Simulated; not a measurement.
# Calculated records

### Zr2PN: relaxing a made-up structure

It takes space group P6_3/mmc (No. 194, hexagonal). The conventional cell has a = 3.372 Å, b = 3.372 Å, c = 12.255 Å, α = 90.00°, β = 90.00°, γ = 120.00°. Nearest to Zr lie 3 N at 2.41 Å and 3 P at 2.55 Å. P has 6 Zr at 2.55 Å nearest. N has 6 Zr at 2.41 Å nearest. Farther neighbours and most contacts between anions are not listed.

```
Zr P N
1.0
     3.37178    0.00000    0.00000
    -1.68589    2.92005    0.00000
     0.00000    0.00000   12.25525
Zr P N
4 2 2
Direct
  0.33333 0.66667 0.13467
  0.66667 0.33333 0.63467
  0.66667 0.33333 0.86533
  0.33333 0.66667 0.36533
  0.00000 0.00000 0.00000
  0.00000 0.00000 0.50000
  0.33333 0.66667 0.75000
  0.66667 0.33333 0.25000
```

```
method               : DFT, PBEsol, plane-wave PAW, files of the set soft_1, scalar-relativistic, no spin, cell and ions relaxed at zero pressure; PAW set soft_1 (and 1 further level or step)
program              : unnamed code
settings of one run  : cutoff 420 eV, 9×9×3 k-mesh, Fermi-Dirac occupations, smearing width 0.05 eV, PAW set soft 1
cost                 : 2 runs, 25 s in all on 4 threads of Arm Neoverse V2, shared host (the runs of this entry)
notes                : Bands cross the Fermi level, so it is a metal or semimetal at this level.
space group, relaxed : P6_3/mmc
conventional cell    : a = 3.372, b = 3.372, c = 12.255 Å; α = 90.0°, β = 90.0°, γ = 120.0°
volume per atom      : 15.08 Å³ (guess 16.27)
```

Zr2PN relaxes to P6_3/mmc with a = 3.372, b = 3.372 and c = 12.255 Å. The guessed volume was 8 % too large.

[Logs are printed without paths, hosts, clocks, repeated set-up lines and the standing remarks that a program may print on its own settings, such as how far it seeks lower states.]

[Hosts, paths, dates, database ids (printed as entryN), source tags and the programs' standing remarks are cut or masked in the printed files.]
